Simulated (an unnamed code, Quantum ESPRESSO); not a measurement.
# Screening and band shifts of 1T-BiSCl, 1 layer, part 3 of 6

How does 1T-BiSCl, 1 layer respond to a gate-like field without added charge?

Quantum ESPRESSO 7.5; plane-wave DFT, vdW-DF-cx, GBRV ultrasoft pseudopotentials made under PBE; geometry and cross-check by the unnamed code with PAW datasets.

So far. Step 3 (Self-consistent run: no field): The run needed 12 iterations to bring the estimated error under 1e-09 Ry; the largest force on any atom, held or free, is 0.14 eV/Å. Step 4 (Electrostatic potential): The vacuum is flat to 0.1 meV/Å, so its level is well defined. Inside the slab the curve depends on the local part of the pseudopotentials; only the vacuum level has a meaning of its own.

### Step 5. Band structure: no field

A bands run reads the converged density and follows the path given under K_POINTS.

The input, f0.bands.in:

```
&control
  prefix = 'f0.bands'
  outdir = './out'
  pseudo_dir = './pseudo'
  calculation = 'bands'
  tefield = .true.
  dipfield = .true.
/
&system
  ibrav = 0
  nat = 3
  ntyp = 3
  ecutwfc = 40
  ecutrho = 200
  input_dft = 'vdw-df-cx'
  occupations = 'smearing'
  smearing = 'fd'
  degauss = 0.004
  edir = 3
  emaxpos = 0.97
  eopreg = 0.04
  eamp = 0.0
  nbnd = 20
/
&electrons
  conv_thr = 1e-07
  mixing_beta = 0.4
  electron_maxstep = 120
  mixing_mode = 'local-TF'
/
ATOMIC_SPECIES
  Cl  35.4500  cl_pbe_v1.4.uspp.F.UPF
  Bi  208.9804  bi_pbe_v1.uspp.F.UPF
  S   32.0600  s_pbe_v1.4.uspp.F.UPF
CELL_PARAMETERS angstrom
  4.07472293590053 0.00000000000000 0.00000000000000
  -2.03736146795027 3.52881357587297 -0.00000000000000
  0.00000000000000 -0.00000000000000 19.80923411790000
ATOMIC_POSITIONS crystal
  Cl  0.666666666667 0.333333333333 0.417635879536
  Bi  0.000000000000 0.000000000000 0.506333772830
  S   0.333333333333 0.666666666667 0.577946939634
K_POINTS crystal_b
4
  0.0000000000 0.0000000000 0.0000000000 14
  0.5000000000 0.0000000000 0.0000000000 14
  0.3333333333 0.3333333333 0.0000000000 14
  0.0000000000 0.0000000000 0.0000000000 1
```

On the command line:

```bash
$ cp -r out/f0.save out/f0.bands.save
$ cp out/f0.xml out/f0.bands.xml
$ OMP_NUM_THREADS=1 mpirun -n 4 pw.x -nk 4 -in f0.bands.in > f0.bands.out
```

The program printed:

```text
[banner, memory and clock lines left out]
Program PWSCF v.7.5 starts

          URL

     Presently no symmetry can be used with electric field

     IMPORTANT: XC functional enforced from input :
     Exchange-correlation= VDW-DF-CX
                           (   1   4  27   0   1   0   0)
     Any further DFT definition will be discarded
     Please, verify this is what you really want

     Atomic positions and unit cell read from directory:
     ./out/f0.bands.save/

     G-vector sticks info

     bravais-lattice index     =            0
     lattice parameter (alat)  =       7.7001  a.u.
     unit-cell volume          =    1922.1669 (a.u.)^3
     number of atoms/cell      =            3
     number of atomic types    =            3
     number of electrons       =        28.00
     number of Kohn-Sham states=           20
     kinetic-energy cutoff     =      40.0000  Ry
     charge density cutoff     =     200.0000  Ry
     Exchange-correlation= VDW-DF-CX
                           (   1   4  27   0   1   0   0)

     celldm(1)=   7.700110  celldm(2)=   0.000000  celldm(3)=   0.000000
     celldm(4)=   0.000000  celldm(5)=   0.000000  celldm(6)=   0.000000

     crystal axes: (cart. coord. in units of alat)
               a(1) = (   1.000000   0.000000   0.000000 )
               a(2) = (  -0.500000   0.866025  -0.000000 )
               a(3) = (   0.000000  -0.000000   4.861492 )

     reciprocal axes: (cart. coord. in units 2 pi/alat)
               b(1) = (  1.000000  0.577350  0.000000 )
               b(2) = ( -0.000000  1.154701  0.000000 )
               b(3) = ( -0.000000  0.000000  0.205698 )

     PseudoPot. # 1 for Cl read from file:
     ./pseudo/cl_pbe_v1.4.uspp.F.UPF
     Pseudo is Ultrasoft + core correction, Zval =  7.0
     Generated by new atomic code, or converted to UPF format
     Using radial grid of  909 points,  6 beta functions with:
                l(1) =   0
                l(2) =   0
                l(3) =   1
                l(4) =   1
                l(5) =   2
                l(6) =   2
     Q(r) pseudized with  8 coefficients,  rinner =    1.300   1.300   1.300
                                                       1.300   1.300

     PseudoPot. # 2 for Bi read from file:
     ./pseudo/bi_pbe_v1.uspp.F.UPF
     Pseudo is Ultrasoft + core correction, Zval = 15.0
     Generated by new atomic code, or converted to UPF format
     Using radial grid of  899 points,  6 beta functions with:
                l(1) =   0
                l(2) =   0
                l(3) =   1
                l(4) =   1
                l(5) =   2
                l(6) =   2
     Q(r) pseudized with  6 coefficients,  rinner =    1.000   1.000   1.000
                                                       1.000   1.000

     PseudoPot. # 3 for S  read from file:
     ./pseudo/s_pbe_v1.4.uspp.F.UPF
     Pseudo is Ultrasoft + core correction, Zval =  6.0
     Generated by new atomic code, or converted to UPF format
     Using radial grid of  907 points,  6 beta functions with:
                l(1) =   0
                l(2) =   0
                l(3) =   1
                l(4) =   1
                l(5) =   2
                l(6) =   2
     Q(r) pseudized with  8 coefficients,  rinner =    1.300   1.300   1.300
                                                       1.300   1.300

     atomic species   valence    mass     pseudopotential
     Cl                7.00    35.45000     Cl( 1.00)
     Bi               15.00   208.98040     Bi( 1.00)
     S                 6.00    32.06000     S ( 1.00)

     No symmetry found

   Cartesian axes

     site n.     atom                  positions (alat units)
         1        Cl     tau(   1) = (   0.5000000   0.2886751   2.0303336  )
         2        Bi     tau(   2) = (   0.0000000   0.0000000   2.4615377  )
         3        S      tau(   3) = (  -0.0000000   0.5773503   2.8096846  )

     number of k points=    43  Fermi-Dirac smearing, width (Ry)=  0.0040
                       cart. coord. in units 2pi/alat
        k(    1) = (   0.0000000   0.0000000   0.0000000), wk =   0.0465116
        k(    2) = (   0.0357143   0.0206197   0.0000000), wk =   0.0465116
        k(    3) = (   0.0714286   0.0412393   0.0000000), wk =   0.0465116
        k(    4) = (   0.1071429   0.0618590   0.0000000), wk =   0.0465116
        k(    5) = (   0.1428571   0.0824786   0.0000000), wk =   0.0465116
        k(    6) = (   0.1785714   0.1030983   0.0000000), wk =   0.0465116
        k(    7) = (   0.2142857   0.1237179   0.0000000), wk =   0.0465116
        k(    8) = (   0.2500000   0.1443376   0.0000000), wk =   0.0465116
        k(    9) = (   0.2857143   0.1649572   0.0000000), wk =   0.0465116
        k(   10) = (   0.3214286   0.1855769   0.0000000), wk =   0.0465116
        k(   11) = (   0.3571429   0.2061965   0.0000000), wk =   0.0465116
        k(   12) = (   0.3928571   0.2268162   0.0000000), wk =   0.0465116
        k(   13) = (   0.4285714   0.2474358   0.0000000), wk =   0.0465116
        k(   14) = (   0.4642857   0.2680555   0.0000000), wk =   0.0465116
        k(   15) = (   0.5000000   0.2886751   0.0000000), wk =   0.0465116
        k(   16) = (   0.4880952   0.3092948   0.0000000), wk =   0.0465116
        k(   17) = (   0.4761905   0.3299144   0.0000000), wk =   0.0465116
        k(   18) = (   0.4642857   0.3505341   0.0000000), wk =   0.0465116
        k(   19) = (   0.4523810   0.3711537   0.0000000), wk =   0.0465116
        k(   20) = (   0.4404762   0.3917734   0.0000000), wk =   0.0465116
        k(   21) = (   0.4285714   0.4123930   0.0000000), wk =   0.0465116
        k(   22) = (   0.4166667   0.4330127   0.0000000), wk =   0.0465116
        k(   23) = (   0.4047619   0.4536324   0.0000000), wk =   0.0465116
        k(   24) = (   0.3928571   0.4742520   0.0000000), wk =   0.0465116
        k(   25) = (   0.3809524   0.4948717   0.0000000), wk =   0.0465116
        k(   26) = (   0.3690476   0.5154913   0.0000000), wk =   0.0465116
        k(   27) = (   0.3571429   0.5361110   0.0000000), wk =   0.0465116
        k(   28) = (   0.3452381   0.5567306   0.0000000), wk =   0.0465116
        k(   29) = (   0.3333333   0.5773503   0.0000000), wk =   0.0465116
        k(   30) = (   0.3095238   0.5361110   0.0000000), wk =   0.0465116
        k(   31) = (   0.2857143   0.4948717   0.0000000), wk =   0.0465116
        k(   32) = (   0.2619048   0.4536324   0.0000000), wk =   0.0465116
        k(   33) = (   0.2380952   0.4123930   0.0000000), wk =   0.0465116
        k(   34) = (   0.2142857   0.3711537   0.0000000), wk =   0.0465116
        k(   35) = (   0.1904762   0.3299144   0.0000000), wk =   0.0465116
[...]
-7.2456  -6.0692  -5.9361  -4.6308  -4.6046  -4.0649  -0.6488   0.8398
     1.1277   3.1957   4.3081   4.6300

          k = 0.4643 0.2681 0.0000 (  8220 PWs)   bands (ev):

   -25.7219 -25.7010 -25.6914 -25.6797 -25.6610 -17.1975 -14.8395 -12.9752
    -7.2959  -6.0983  -5.9458  -4.6397  -4.6035  -4.1077  -0.6418   0.8609
     1.1571   3.1703   4.6032   4.9050

          k = 0.5000 0.2887 0.0000 (  8222 PWs)   bands (ev):

   -25.7223 -25.7011 -25.6914 -25.6794 -25.6606 -17.1903 -14.8119 -13.0122
    -7.3126  -6.1080  -5.9487  -4.6428  -4.6034  -4.1222  -0.6397   0.8677
     1.1664   3.1610   4.7853   5.0622

          k = 0.4881 0.3093 0.0000 (  8200 PWs)   bands (ev):

   -25.7221 -25.7010 -25.6915 -25.6794 -25.6607 -17.1897 -14.8087 -13.0156
    -7.3098  -6.1292  -5.9428  -4.6568  -4.5953  -4.1123  -0.6230   0.8599
     1.1681   3.1706   4.7860   5.0643

          k = 0.4762 0.3299 0.0000 (  8200 PWs)   bands (ev):

   -25.7217 -25.7007 -25.6918 -25.6794 -25.6610 -17.1878 -14.7990 -13.0257
    -7.3015  -6.1825  -5.9340  -4.6861  -4.5827  -4.0842  -0.5736   0.8379
     1.1723   3.1991   4.7881   5.0706

          k = 0.4643 0.3505 0.0000 (  8194 PWs)   bands (ev):

   -25.7209 -25.7002 -25.6921 -25.6795 -25.6616 -17.1847 -14.7832 -13.0425
    -7.2878  -6.2539  -5.9333  -4.7222  -4.5717  -4.0418  -0.4942   0.8048
     1.1771   3.2464   4.7907   5.0809

          k = 0.4524 0.3712 0.0000 (  8212 PWs)   bands (ev):

   -25.7200 -25.6996 -25.6928 -25.6797 -25.6624 -17.1806 -14.7612 -13.0657
    -7.2692  -6.3349  -5.9449  -4.7611  -4.5622  -3.9902  -0.3889   0.7649
     1.1808   3.3121   4.7929   5.0948

          k = 0.4405 0.3918 0.0000 (  8214 PWs)   bands (ev):

   -25.7188 -25.6987 -25.6935 -25.6799 -25.6635 -17.1755 -14.7336 -13.0952
    -7.2464  -6.4191  -5.9699  -4.7994  -4.5539  -3.9351  -0.2631   0.7221
     1.1821   3.3959   4.7932   5.1119

          k = 0.4286 0.4124 0.0000 (  8200 PWs)   bands (ev):

   -25.7175 -25.6977 -25.6943 -25.6801 -25.6646 -17.1697 -14.7009 -13.1303
    -7.2205  -6.5012  -6.0084  -4.8339  -4.5464  -3.8812  -0.1227   0.6800
     1.1802   3.4969   4.7900   5.1314

          k = 0.4167 0.4330 0.0000 (  8192 PWs)   bands (ev):

   -25.7161 -25.6969 -25.6948 -25.6802 -25.6659 -17.1634 -14.6636 -13.1705
    -7.1931  -6.5761  -6.0591  -4.8623  -4.5396  -3.8324   0.0250   0.6423
     1.1747   3.6143   4.7817   5.1520

          k = 0.4048 0.4536 0.0000 (  8208 PWs)   bands (ev):

   -25.7146 -25.6973 -25.6941 -25.6805 -25.6673 -17.1568 -14.6229 -13.2146
    -7.1669  -6.6385  -6.1202  -4.8834  -4.5335  -3.7912   0.1712   0.6132
     1.1657   3.7465   4.7672   5.1707

          k = 0.3929 0.4743 0.0000 (  8204 PWs)   bands (ev):

   -25.7132 -25.6984 -25.6927 -25.6807 -25.6688 -17.1504 -14.5800 -13.2612
    -7.1453  -6.6829  -6.1891  -4.8971  -4.5284  -3.7590   0.3030   0.5999
     1.1533   3.8912   4.7462   5.1811

          k = 0.3810 0.4949 0.0000 (  8200 PWs)   bands (ev):

   -25.7118 -25.6996 -25.6911 -25.6807 -25.6704 -17.1443 -14.5370 -13.3081
    -7.1321  -6.7045  -6.2627  -4.9045  -4.5243  -3.7358   0.3978   0.6181
     1.1383   4.0447   4.7196   5.1742

          k = 0.3690 0.5155 0.0000 (  8206 PWs)   bands (ev):

   -25.7104 -25.7008 -25.6896 -25.6806 -25.6720 -17.1390 -14.4965 -13.3523
    -7.1286  -6.7014  -6.3376  -4.9069  -4.5215  -3.7210   0.4394   0.6765
     1.1224   4.2002   4.6893   5.1482

          k = 0.3571 0.5361 0.0000 (  8226 PWs)   bands (ev):

   -25.7093 -25.7019 -25.6885 -25.6802 -25.6736 -17.1347 -14.4621 -13.3899
    -7.1320  -6.6771  -6.4099  -4.9064  -4.5199  -3.7128   0.4503   0.7437
     1.1085   4.3446   4.6597   5.1135

          k = 0.3452 0.5567 0.0000 (  8236 PWs)   bands (ev):

   -25.7085 -25.7028 -25.6878 -25.6794 -25.6750 -17.1319 -14.4382 -13.4161
    -7.1372  -6.6406  -6.4734  -4.9047  -4.5193  -3.7095   0.4527   0.7899
     1.1003   4.4510   4.6402   5.0848

          k = 0.3333 0.5774 0.0000 (  8238 PWs)   bands (ev):

   -25.7082 -25.7032 -25.6876 -25.6789 -25.6756 -17.1309 -14.4294 -13.4259
    -7.1396  -6.6167  -6.5057  -4.9038  -4.5192  -3.7088   0.4531   0.8050
     1.0985   4.4859   4.6391   5.0745

          k = 0.3095 0.5361 0.0000 (  8234 PWs)   bands (ev):

   -25.7091 -25.7021 -25.6881 -25.6807 -25.6735 -17.1356 -14.4681 -13.3826
    -7.1263  -6.6821  -6.4085  -4.9098  -4.5182  -3.7082   0.4492   0.7627
     1.0910   4.4253   4.5770   5.0713

          k = 0.2857 0.4949 0.0000 (  8196 PWs)   bands (ev):

   -25.7105 -25.7002 -25.6893 -25.6832 -25.6706 -17.1511 -14.5760 -13.2588
    -7.0843  -6.7428  -6.2544  -4.9287  -4.5135  -3.7002   0.4227   0.6809
     1.0497   4.2870   4.4522   4.9660

          k = 0.2619 0.4536 0.0000 (  8212 PWs)   bands (ev):

   -25.7114 -25.6984 -25.6907 -25.6854 -25.6686 -17.1789 -14.7261 -13.0787
    -7.0170  -6.7552  -6.0887  -4.9522  -4.5070  -3.6810   0.3467   0.5999
     0.9831   4.0769   4.3458   4.7479

          k = 0.2381 0.4124 0.0000 (  8232 PWs)   bands (ev):

   -25.7115 -25.6969 -25.6921 -25.6872 -25.6679 -17.2194 -14.8937 -12.8662
    -6.9287  -6.7142  -5.9219  -4.9648  -4.5043  -3.6507   0.2189   0.5142
     0.9181   3.8518   4.2082   4.4260

          k = 0.2143 0.3712 0.0000 (  8208 PWs)   bands (ev):

   -25.7108 -25.6961 -25.6928 -25.6885 -25.6685 -17.2717 -15.0630 -12.6381
    -6.8163  -6.6276  -5.7611  -4.9517  -4.5104  -3.6116   0.0607   0.3998
     0.8669   3.6343   4.0299   4.1104

          k = 0.1905 0.3299 0.0000 (  8198 PWs)   bands (ev):

   -25.7094 -25.6969 -25.6924 -25.6892 -25.6703 -17.3335 -15.2247 -12.4072
    -6.6715  -6.5090  -5.6123  -4.9052  -4.5272  -3.5664  -0.1133   0.2585
     0.8139   3.4179   3.7854   3.9143

          k = 0.1667 0.2887 0.0000 (  8190 PWs)   bands (ev):

   -25.7074 -25.6983 -25.6916 -25.6893 -25.6731 -17.4015 -15.3733 -12.1842
    -6.4913  -6.3655  -5.4801  -4.8266  -4.5535  -3.5188  -0.2977   0.1058
     0.7331   3.1973   3.5183   3.8446

          k = 0.1429 0.2474 0.0000 (  8202 PWs)   bands (ev):

   -25.7052 -25.6996 -25.6910 -25.6891 -25.6767 -17.4716 -15.5055 -11.9782
    -6.2853  -6.1907  -5.3676  -4.7260  -4.5853  -3.4753  -0.4926  -0.0407
     0.6058   2.9854   3.2805   3.8347

          k = 0.1190 0.2062 0.0000 (  8201 PWs)   bands (ev):

   -25.7040 -25.6997 -25.6904 -25.6887 -25.6806 -17.5396 -15.6194 -11.7966
    -6.0793  -5.9657  -5.2759  -4.6260  -4.6095  -3.4461  -0.7024  -0.1623
     0.4325   2.7969   3.0766   3.7646

          k = 0.0952 0.1650 0.0000 (  8219 PWs)   bands (ev):

   -25.7046 -25.6983 -25.6898 -25.6884 -25.6839 -17.6013 -15.7138 -11.6448
    -5.8759  -5.7054  -5.2039  -4.6393  -4.5192  -3.4454  -0.9336  -0.2408
     0.2373   2.6365   2.9082   3.6186

          k = 0.0714 0.1237 0.0000 (  8235 PWs)   bands (ev):

   -25.7057 -25.6967 -25.6907 -25.6879 -25.6856 -17.6531 -15.7879 -11.5261
    -5.6694  -5.4547  -5.1492  -4.6313  -4.4423  -3.4862  -1.1838  -0.2660
     0.0565   2.5027   2.7758   3.4752

          k = 0.0476 0.0825 0.0000 (  8225 PWs)   bands (ev):

   -25.7067 -25.6954 -25.6926 -25.6869 -25.6859 -17.6923 -15.8412 -11.4415
    -5.4701  -5.2722  -5.1129  -4.5629  -4.3921  -3.5704  -1.4275  -0.2462
    -0.0815   2.3961   2.6798   3.3586

          k = 0.0238 0.0412 0.0000 (  8231 PWs)   bands (ev):

   -25.7075 -25.6947 -25.6940 -25.6862 -25.6859 -17.7166 -15.8733 -11.3911
    -5.2984  -5.1877  -5.1135  -4.4357  -4.3673  -3.6761  -1.6133  -0.2103
    -0.1652   2.3235   2.6211   3.2818

          k = 0.0000 0.0000 0.0000 (  8241 PWs)   bands (ev):

   -25.7078 -25.6945 -25.6945 -25.6859 -25.6859 -17.7248 -15.8840 -11.3744
    -5.1834  -5.1665  -5.1665  -4.3606  -4.3606  -3.7339  -1.6840  -0.1930
    -0.1930   2.2971   2.6013   3.2549

     XML data file, pseudopotentials, collected wavefunctions

Note: The following floating-point exceptions are signalling: IEEE_UNDERFLOW_FLAG
Note: The following floating-point exceptions are signalling: IEEE_UNDERFLOW_FLAG
Note: The following floating-point exceptions are signalling: IEEE_UNDERFLOW_FLAG
Note: The following floating-point exceptions are signalling: IEEE_UNDERFLOW_FLAG
[key lines of the parts left out:]
Dipole field          0.0003 Ry au,
```

Read from the output:

```
valence top, on the run's zero : -3.445 eV
gap by band count              : 1.761 eV
```

Band numbers count within the set of bands kept for display. Electronic bands along the path, in eV, zero at the highest filled level of the SCF mesh; v1 is the highest filled band, c1 the lowest empty one:

| point | v4 | v3 | v2 | v1 | c1 | c2 | c3 | c4 |
| --- | --- | --- | --- | --- | --- | --- | --- | --- |
| Γ | -1.71 | -0.90 | -0.90 | -0.27 | 1.78 | 3.27 | 3.27 | 5.76 |
| halfway | -2.22 | -1.20 | -1.06 | -0.13 | 2.64 | 3.91 | 3.94 | 6.42 |
| M | -2.49 | -1.18 | -1.14 | -0.66 | 2.82 | 4.33 | 4.63 | 6.62 |
| halfway | -2.60 | -1.40 | -1.08 | -0.37 | 3.49 | 4.10 | 4.63 | 7.07 |
| K | -3.05 | -1.44 | -1.06 | -0.25 | 3.91 | 4.27 | 4.56 | 7.95 |
| halfway | -2.02 | -1.37 | -1.09 | -0.06 | 3.16 | 3.57 | 4.19 | 6.66 |
| Γ | -1.71 | -0.90 | -0.90 | -0.27 | 1.78 | 3.27 | 3.27 | 5.76 |

Along this path the valence top lies between K and Γ and the conduction bottom at Γ.

### Step 6. Ground state: field 0.1 V/Å

eamp is the field in Hartree atomic units (1 a.u. = 51.42 V/Å). With dipfield on, it is the field in the vacuum beside an isolated sheet. The run starts from the density of the one before.

The input, f1.in:

```
&control
  prefix = 'f1'
  outdir = './out'
  pseudo_dir = './pseudo'
  calculation = 'scf'
  tprnfor = .true.
  tefield = .true.
  dipfield = .true.
/
&system
  ibrav = 0
  nat = 3
  ntyp = 3
  ecutwfc = 40
  ecutrho = 200
  input_dft = 'vdw-df-cx'
  occupations = 'smearing'
  smearing = 'fd'
  degauss = 0.004
  edir = 3
  emaxpos = 0.97
  eopreg = 0.04
  eamp = 0.00194469
/
&electrons
  conv_thr = 1e-09
  mixing_beta = 0.4
  electron_maxstep = 120
  mixing_mode = 'plain'
  startingpot = 'file'
/
ATOMIC_SPECIES
  Cl  35.4500  cl_pbe_v1.4.uspp.F.UPF
  Bi  208.9804  bi_pbe_v1.uspp.F.UPF
  S   32.0600  s_pbe_v1.4.uspp.F.UPF
CELL_PARAMETERS angstrom
  4.07472293590053 0.00000000000000 0.00000000000000
  -2.03736146795027 3.52881357587297 -0.00000000000000
  0.00000000000000 -0.00000000000000 19.80923411790000
ATOMIC_POSITIONS crystal
  Cl  0.666666666667 0.333333333333 0.417635879536
  Bi  0.000000000000 0.000000000000 0.506333772830
  S   0.333333333333 0.666666666667 0.577946939634
K_POINTS automatic
  12 12 1 0 0 0
```

On the command line:

```bash
$ cp -r out/f0.save out/f1.save
$ OMP_NUM_THREADS=1 mpirun -n 4 pw.x -nk 4 -in f1.in > f1.out
```

The program printed:

```text
[banner, memory and clock lines left out]
Program PWSCF v.7.5 starts
[...]
number of electrons       =        28.00
     number of Kohn-Sham states=           18
     kinetic-energy cutoff     =      40.0000  Ry
     charge density cutoff     =     200.0000  Ry
[...]
number of k points=    74  Fermi-Dirac smearing, width (Ry)=  0.0040
[...]
Dense  grid:    91843 G-vectors     FFT dimensions: (  36,  36, 180)
[...]
The initial density is read from file :
[...]
negative rho (up, down):  6.129E-02 0.000E+00
[...]
Starting wfcs are   17 randomized atomic wfcs +    1 random wfcs
[...]
negative rho (up, down):  6.134E-02 0.000E+00
[...]
estimated scf accuracy    <       0.00713746 Ry
[...]
negative rho (up, down):  6.129E-02 0.000E+00
[...]
estimated scf accuracy    <       0.04265450 Ry
[...]
negative rho (up, down):  6.128E-02 0.000E+00
[...]
estimated scf accuracy    <       0.00002200 Ry
[...]
negative rho (up, down):  6.129E-02 0.000E+00
[...]
estimated scf accuracy    <       0.00000313 Ry
[...]
negative rho (up, down):  6.129E-02 0.000E+00
[...]
estimated scf accuracy    <       0.00000009 Ry
[...]
negative rho (up, down):  6.129E-02 0.000E+00
[...]
estimated scf accuracy    <       0.00000003 Ry
[...]
negative rho (up, down):  6.129E-02 0.000E+00
[...]
estimated scf accuracy    <          3.4E-09 Ry
[...]
negative rho (up, down):  6.129E-02 0.000E+00
[...]
Computed dipole along edir(3) :
        Dipole                0.1130 Ry au,          0.2872 Debye
        Dipole field          0.0007 Ry au,
        E field amplitude [Ha a.u.]:  1.9447E-03
        Potential amp.        0.0867 Ry
        Total length         35.9367 bohr
[...]
the Fermi energy is    -2.4608 ev
!    total energy              =    -242.30945984 Ry
     estimated scf accuracy    <          5.4E-10 Ry
     smearing contrib. (-TS)   =      -0.00000000 Ry
     internal energy E=F+TS    =    -242.30945984 Ry
[...]
one-electron contribution =    -803.33651957 Ry
     hartree contribution      =     406.59521880 Ry
     xc contribution           =     -81.88446367 Ry
     ewald contribution        =     236.31666058 Ry
     electric field correction =      -0.00035599 Ry
     convergence has been achieved in   8 iterations
     negative rho (up, down):  6.129E-02 0.000E+00
[...]
Total force =     0.006414     Total SCF correction =     0.000066
[...]
```

This step gave:

| Quantity | Value |
| --- | --- |
| free energy | -3296.7882 eV |
| Fermi energy | -2.461 eV |
| dipole along the normal | 0.05979 e·Å |
| valence top, on the run's zero | -3.429 eV |
| conduction bottom, on the run's zero | -1.665 eV |
| gap by band count | 1.764 eV |

The dipole goes from 0.0230 to 0.0598 e Å, 0.3683 e Å per V/Å.

[end of part 3 of 6]

[Logs are printed without paths, hosts, clocks, repeated set-up lines and the standing remarks that a program may print on its own settings, such as how far it seeks lower states.]

[Hosts, paths, dates, database ids (printed as entryN), source tags and the programs' standing remarks are cut or masked in the printed files.]

[Maps of the electrostatic potential energy from the unnamed code leave out the sawtooth potential of an applied field or a dipole correction, so their vacuum need not be flat; planar profiles and work functions include it.]
